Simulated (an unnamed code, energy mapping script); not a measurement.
## EuMg2Bi2: energy mapping under LDA+U (1.5 eV)

Aim: the exchange couplings of EuMg2Bi2 from the energies of a few collinear orders, and the ordering temperature that they give.

Main program and level: unnamed code; LDA with U = 1.5 eV on Eu f, ortho-atomic projectors; plane waves, U on orthogonalised atomic orbitals unless named otherwise, collinear spin, no spin–orbit coupling.

Report form: the programs' logs are mostly left out.

### 1. The starting structure

It takes space group P-3m1 (No. 164, trigonal). The conventional cell has a = 4.772 Å, b = 4.772 Å, c = 7.837 Å, α = 90.00°, β = 90.00°, γ = 120.00°. Nearest to Eu lie 6 Bi at 3.38 Å. Nearest to Mg lie 4 Bi at 2.92 to 2.96 Å. Bi has 4 Mg at 2.92 to 2.96 Å and 3 Eu at 3.38 Å nearest. Farther neighbours are not listed.

A Hubbard U penalises fractional filling of the shell. It raises the cost of virtual hops to the neighbours, so couplings that rest on such hops usually weaken.

### 2. Probe run

One run in the crystal's own cell, under LDA with U = 4.8 eV on Eu f, ortho-atomic projectors, shows which elements keep a moment. Transition or f elements with 0.3 μB or more enter the spin model; moments induced on other atoms do not.

Contents of input.yaml:

```yaml
crystal:
  lattice:
    - [4.7716, 0.0, 0.0]
    - [-2.3858, 4.132326817, 0.0]
    - [0.0, 0.0, 7.8365]
  atoms:
    - { symbol: Eu, position: [0.0, 0.0, 0.0], spin: 7.0 }
    - { symbol: Mg, position: [0.666666667, 0.333333333, 0.6276] }
    - { symbol: Mg, position: [0.333333333, 0.666666667, 0.3724] }
    - { symbol: Bi, position: [0.666666667, 0.333333333, 0.24992] }
    - { symbol: Bi, position: [0.333333333, 0.666666667, 0.75008] }
magnetization:
  spin_polarized: true
kpoints:
  mp_grid: { grid: [7, 7, 4] }
hamiltonian:
  xc: lda
  hubbard:
    sites: [{ species: Eu, l: f, u_eff: 4.8 }]
    projectors: ortho-atomic
scf:
  occupations: { method: fermi_dirac, width: 0.1 }
output:
  eigenvalues: true
```

Launch:

```sh
$ dft run input.yaml --threads 4 --pin off --max-ram 8192MiB --backend cpu --events-out ev --progress --plain --runs-dir out
```

Elapsed: 40 s, on 4 threads of Arm Neoverse N1, shared host; peak memory 0.66 GiB.

Spin moment in the sphere by atom:

```csv
atom,spin moment in the sphere (μB)
Eu1,6.95
Mg2,-0.01
Mg3,-0.01
Bi4,-0.02
Bi5,-0.02
```

The run ends ferromagnetic; Eu carries the moments.

### 3. Seed run in the crystal's own cell

A corrected shell can settle in several orbital fillings. One parallel run, with an occupation width a fifth wider than the orders use, therefore is to supply the occupation matrices. All orders start from them.

Changes to input.yaml since step 2:

```diff
@@ -18,6 +18,6 @@
   hubbard:
-    sites: [{ species: Eu, l: f, u_eff: 4.8 }]
+    sites: [{ species: Eu, l: f, u_eff: 1.5 }]
     projectors: ortho-atomic
 scf:
-  occupations: { method: fermi_dirac, width: 0.1 }
+  occupations: { method: fermi_dirac, width: 0.12 }
 output:
```

It took 29 s on 4 threads; peak memory 0.71 GiB; 98 s of CPU time.

Numbers from this step:

- final state: ferromagnetic
- electrons in the corrected shells: 6.929 e
- largest moment: 6.906 μB

### 4. Order 1: parallel, cell A of 10 atoms

Each cell gets its own parallel run on the same mesh, so that most of the mesh error cancels in the differences.

Contents of input.yaml:

```yaml
crystal:
  lattice:
    - [-4.7716, 0.0, 0.0]
    - [0.0, 8.264653634, 0.0]
    - [2.3858, -4.132326817, -7.8365]
  atoms:
    - { symbol: Eu, position: [0.0, 0.0, 0.0], spin: 7.0 }
    - { symbol: Eu, position: [0.5, 0.5, 0.0], spin: 7.0 }
    - { symbol: Mg, position: [0.186199999, 0.852866666, 0.3724] }
    - { symbol: Mg, position: [0.6862, 0.352866667, 0.3724] }
    - { symbol: Mg, position: [0.8138, 0.147133334, 0.6276] }
    - { symbol: Mg, position: [0.3138, 0.647133333, 0.6276] }
    - { symbol: Bi, position: [0.37504, 0.041706666, 0.75008] }
    - { symbol: Bi, position: [0.87504, 0.541706667, 0.75008] }
    - { symbol: Bi, position: [0.62496, 0.958293334, 0.24992] }
    - { symbol: Bi, position: [0.12496, 0.458293333, 0.24992] }
magnetization:
  spin_polarized: true
kpoints:
  mp_grid: { grid: [6, 4, 6] }
hamiltonian:
  xc: lda
  hubbard:
    sites:
      - { species: Eu, l: f, u_eff: 1.5 }
      - { site: 0, l: f, u_eff: 1.5, starting_ns: [{ spin: up, occupation_matrix: eu1_major }, { spin: down, occupation_matrix: eu1_minor }] }
      - { site: 1, l: f, u_eff: 1.5, starting_ns: [{ spin: up, occupation_matrix: eu1_major }, { spin: down, occupation_matrix: eu1_minor }] }
    projectors: ortho-atomic
    occupation_matrices:
      eu1_major:
        matrix:
          - [0.99, 0.0, 0.0, 0.0, 0.0, 0.0, -0.002]
          - [0.0, 0.989, 0.0, 0.0, 0.003, 0.0, 0.0]
          - [0.0, 0.0, 0.989, 0.003, 0.0, 0.0, 0.0]
          - [0.0, 0.0, 0.003, 0.986, 0.0, 0.0, 0.0]
          - [0.0, 0.003, 0.0, 0.0, 0.986, 0.0, 0.0]
          - [0.0, 0.0, 0.0, 0.0, 0.0, 0.991, 0.0]
          - [-0.002, 0.0, 0.0, 0.0, 0.0, 0.0, 0.987]
      eu1_minor:
        matrix:
          - [0.002, 0.0, 0.0, 0.0, 0.0, 0.0, 0.001]
          - [0.0, 0.001, 0.0, 0.0, 0.0, 0.0, 0.0]
          - [0.0, 0.0, 0.001, 0.0, 0.0, 0.0, 0.0]
          - [0.0, 0.0, 0.0, 0.003, 0.0, 0.0, 0.0]
          - [0.0, 0.0, 0.0, 0.0, 0.003, 0.0, 0.0]
          - [0.0, 0.0, 0.0, 0.0, 0.0, 0.001, 0.0]
          - [0.001, 0.0, 0.0, 0.0, 0.0, 0.0, 0.002]
scf:
  occupations: { method: fermi_dirac, width: 0.1 }
output:
  eigenvalues: true
  write_density: true
  write_potential: true
  elf: true
  volumetric_format: npy
```

The job ended after 2.1 min (4 threads; peak memory 2.3 GiB).

Spin moment in the sphere by atom:

```csv
atom,spin moment in the sphere (μB)
Eu1,6.91
Eu2,6.91
Mg3,-0.01
Mg4,-0.01
Mg5,-0.01
Mg6,-0.01
Bi7,-0.02
Bi8,-0.02
Bi9,-0.02
Bi10,-0.02
```

The run ends ferromagnetic.

Spin density in the ab plane at fractional z = 0.000, with atoms of Eu within 0.2 Å of it.

Ten even steps from '0' (0 e/Å³) to '9' (15 e/Å³), each cell a mean:
```
62000000000004
10000000000000
00000000000000
00000000000000
00000000000000
00000000000000
00000000000000
00000000000000
00000000000000
00000000000000
00000023100000
00000169400000
00000046200000
00000001000000
00000000000000
00000000000000
00000000000000
00000000000000
00000000000000
00000000000000
00000000000000
00000000000000
31000000000002
94000000000016
```
Columns run along a (4.8 Å), rows up along b (8.3 Å). Atoms in or near the plane, at fractional coordinates: Eu at (0.00, 0.00), Eu at (0.50, 0.50).

ELF in the ab plane at fractional z = 0.000, with atoms of Eu within 0.2 Å of it. It is the smooth field of the valence electrons, not physical close to the nuclei.

Ten even steps from '0' (0.05) to '9' (0.76), each cell a mean:
```
38940001001796
99720012100489
76300123200147
11000233310001
00001233210000
11101122111011
32110000000122
33100000000123
32100245410013
21003799961002
10016987994001
00018930795000
10017963894000
21004899972001
32001477630012
33100011100023
32100000000123
21110111110112
00001223211000
00001233310000
54100133210024
99610022100379
79940011001698
07950000001893
```
Columns run along a (4.8 Å), rows up along b (8.3 Å). Atoms in or near the plane, at fractional coordinates: Eu at (0.00, 0.00), Eu at (0.50, 0.50).

### 5. Order 2: compensated +−, cell A of 10 atoms

This order reverses 4 of the 6 neighbours at 4.77 Å, counted for an average magnetic atom.

Changes to input.yaml since step 4:

```diff
@@ -7,3 +7,3 @@
     - { symbol: Eu, position: [0.0, 0.0, 0.0], spin: 7.0 }
-    - { symbol: Eu, position: [0.5, 0.5, 0.0], spin: 7.0 }
+    - { symbol: Eu, position: [0.5, 0.5, 0.0], spin: -7.0 }
     - { symbol: Mg, position: [0.186199999, 0.852866666, 0.3724] }
@@ -26,3 +26,3 @@
       - { site: 0, l: f, u_eff: 1.5, starting_ns: [{ spin: up, occupation_matrix: eu1_major }, { spin: down, occupation_matrix: eu1_minor }] }
-      - { site: 1, l: f, u_eff: 1.5, starting_ns: [{ spin: up, occupation_matrix: eu1_major }, { spin: down, occupation_matrix: eu1_minor }] }
+      - { site: 1, l: f, u_eff: 1.5, starting_ns: [{ spin: up, occupation_matrix: eu1_minor }, { spin: down, occupation_matrix: eu1_major }] }
     projectors: ortho-atomic
```

Run time: 3 min. Hardware: 4 threads; peak memory 2.4 GiB.

Spin moment in the sphere by atom:

```csv
atom,spin moment in the sphere (μB)
Eu1,6.91
Eu2,-6.91
Mg3,0.00
Mg4,0.00
Mg5,0.00
Mg6,0.00
Bi7,-0.01
Bi8,0.01
Bi9,-0.01
Bi10,0.01
```

The run ends antiferromagnetic, 3.66 meV a magnetic atom above the parallel order of its cell (energies taken at zero occupation width, not the printed F).

Spin density in the ab plane at fractional z = 0.000, with atoms of Eu within 0.2 Å of it.

Ten even steps from '0' (-15 e/Å³) to '9' (15 e/Å³), each cell a mean:
```
86555555555557
55555555555555
55555555555555
55555555555555
55555544455555
55554444445555
55544444444455
54444444444444
44444444444444
44444444444444
44444433444444
44444410244444
44444421344444
44444444444444
44444444444444
44444444444444
55444444444445
55544444444555
55555444445555
55555554555555
55555555555555
55555555555555
65555555555556
97555555555558
```
Columns run along a (4.8 Å), rows up along b (8.3 Å). Atoms in or near the plane, at fractional coordinates: Eu at (0.00, 0.00), Eu at (0.50, 0.50).

ELF in the ab plane at fractional z = 0.000, with atoms of Eu within 0.2 Å of it. It is the smooth field of the valence electrons, not physical close to the nuclei.

Ten even steps from '0' (0.05) to '9' (0.76), each cell a mean:
```
38940001001796
99720012100489
76300123200147
11000233310001
00001233210000
11101122111011
32110000000122
33100000000123
32100245410013
21003799961002
10016987994001
00018930795000
10017963894000
21004899972001
32001477630012
33100011100023
32100000000123
21110111110112
00001223211000
00001233310000
54100133210024
99610022100379
79940011001698
07950000001893
```
Columns run along a (4.8 Å), rows up along b (8.3 Å). Atoms in or near the plane, at fractional coordinates: Eu at (0.00, 0.00), Eu at (0.50, 0.50).

### 6. Parallel start in cell B (15 atoms)

The parallel order again, as the reference for this cell.

Contents of input.yaml:

```yaml
crystal:
  lattice:
    - [-4.7716, 0.0, 0.0]
    - [2.3858, -4.132326817, -7.8365]
    - [0.0, -8.264653634, 7.8365]
  atoms:
    - { symbol: Eu, position: [0.333333333, 0.666666667, 0.666666667], spin: 7.0 }
    - { symbol: Eu, position: [0.666666667, 0.333333333, 0.333333333], spin: 7.0 }
    - { symbol: Eu, position: [0.0, 0.0, 0.0], spin: 7.0 }
    - { symbol: Mg, position: [0.568577777, 0.137155556, 0.764755556] }
    - { symbol: Mg, position: [0.901911111, 0.803822222, 0.431422222] }
    - { symbol: Mg, position: [0.235244444, 0.470488889, 0.098088889] }
    - { symbol: Mg, position: [0.098088889, 0.196177778, 0.568577778] }
    - { symbol: Mg, position: [0.431422223, 0.862844444, 0.235244444] }
    - { symbol: Mg, position: [0.764755556, 0.529511111, 0.901911111] }
    - { symbol: Bi, position: [0.694471111, 0.388942222, 0.638862222] }
    - { symbol: Bi, position: [0.027804444, 0.055608889, 0.305528889] }
    - { symbol: Bi, position: [0.361137777, 0.722275556, 0.972195556] }
    - { symbol: Bi, position: [0.972195556, 0.944391111, 0.694471111] }
    - { symbol: Bi, position: [0.305528889, 0.611057778, 0.361137778] }
    - { symbol: Bi, position: [0.638862223, 0.277724444, 0.027804444] }
magnetization:
  spin_polarized: true
kpoints:
  mp_grid: { grid: [6, 6, 3] }
hamiltonian:
  xc: lda
  hubbard:
    sites:
      - { species: Eu, l: f, u_eff: 1.5 }
      - { site: 0, l: f, u_eff: 1.5, starting_ns: [{ spin: up, occupation_matrix: eu1_major }, { spin: down, occupation_matrix: eu1_minor }] }
      - { site: 1, l: f, u_eff: 1.5, starting_ns: [{ spin: up, occupation_matrix: eu1_major }, { spin: down, occupation_matrix: eu1_minor }] }
      - { site: 2, l: f, u_eff: 1.5, starting_ns: [{ spin: up, occupation_matrix: eu1_major }, { spin: down, occupation_matrix: eu1_minor }] }
    projectors: ortho-atomic
    occupation_matrices:
      eu1_major:
        matrix:
          - [0.99, 0.0, 0.0, 0.0, 0.0, 0.0, -0.002]
          - [0.0, 0.989, 0.0, 0.0, 0.003, 0.0, 0.0]
          - [0.0, 0.0, 0.989, 0.003, 0.0, 0.0, 0.0]
          - [0.0, 0.0, 0.003, 0.986, 0.0, 0.0, 0.0]
          - [0.0, 0.003, 0.0, 0.0, 0.986, 0.0, 0.0]
          - [0.0, 0.0, 0.0, 0.0, 0.0, 0.991, 0.0]
          - [-0.002, 0.0, 0.0, 0.0, 0.0, 0.0, 0.987]
      eu1_minor:
        matrix:
          - [0.002, 0.0, 0.0, 0.0, 0.0, 0.0, 0.001]
          - [0.0, 0.001, 0.0, 0.0, 0.0, 0.0, 0.0]
          - [0.0, 0.0, 0.001, 0.0, 0.0, 0.0, 0.0]
          - [0.0, 0.0, 0.0, 0.003, 0.0, 0.0, 0.0]
          - [0.0, 0.0, 0.0, 0.0, 0.003, 0.0, 0.0]
          - [0.0, 0.0, 0.0, 0.0, 0.0, 0.001, 0.0]
          - [0.001, 0.0, 0.0, 0.0, 0.0, 0.0, 0.002]
scf:
  occupations: { method: fermi_dirac, width: 0.1 }
output:
  eigenvalues: true
```

Elapsed: 4.3 min, on 4 threads; peak memory 3.9 GiB; 15 min of CPU time.

The run ends ferromagnetic. For each magnetic atom its energy differs from the parallel run of the first cell by 0.24 meV, an error that one common reference would have brought in.

### 7. Uncompensated ++− start in cell B (15 atoms)

This order reverses 2.67 of the 6 neighbours at 4.77 Å, counted for an average magnetic atom.

Changes to input.yaml since step 6:

```diff
@@ -8,3 +8,3 @@
     - { symbol: Eu, position: [0.666666667, 0.333333333, 0.333333333], spin: 7.0 }
-    - { symbol: Eu, position: [0.0, 0.0, 0.0], spin: 7.0 }
+    - { symbol: Eu, position: [0.0, 0.0, 0.0], spin: -7.0 }
     - { symbol: Mg, position: [0.568577777, 0.137155556, 0.764755556] }
@@ -32,3 +32,3 @@
       - { site: 1, l: f, u_eff: 1.5, starting_ns: [{ spin: up, occupation_matrix: eu1_major }, { spin: down, occupation_matrix: eu1_minor }] }
-      - { site: 2, l: f, u_eff: 1.5, starting_ns: [{ spin: up, occupation_matrix: eu1_major }, { spin: down, occupation_matrix: eu1_minor }] }
+      - { site: 2, l: f, u_eff: 1.5, starting_ns: [{ spin: up, occupation_matrix: eu1_minor }, { spin: down, occupation_matrix: eu1_major }] }
     projectors: ortho-atomic
```

It took 4.1 min on 4 threads; peak memory 3.9 GiB.

The run ends ferrimagnetic, 2.80 meV a magnetic atom above the parallel order of its cell (energies taken at zero occupation width, not the printed F).

[end of part 1 of 2]

[Logs and program files are shortened in this print: banners, set-up blocks, solver, clock and traceback lines can be left out without a mark of their own.]

[Logs are printed without paths, hosts, clocks, repeated set-up lines and the standing remarks that a program may print on its own settings, such as how far it seeks lower states.]

[Hosts, paths, dates, database ids (printed as entryN), source tags and the programs' standing remarks are cut or masked in the printed files.]

[Where a cell is said to come from a database of computed structures, the database is the Materials Project.]
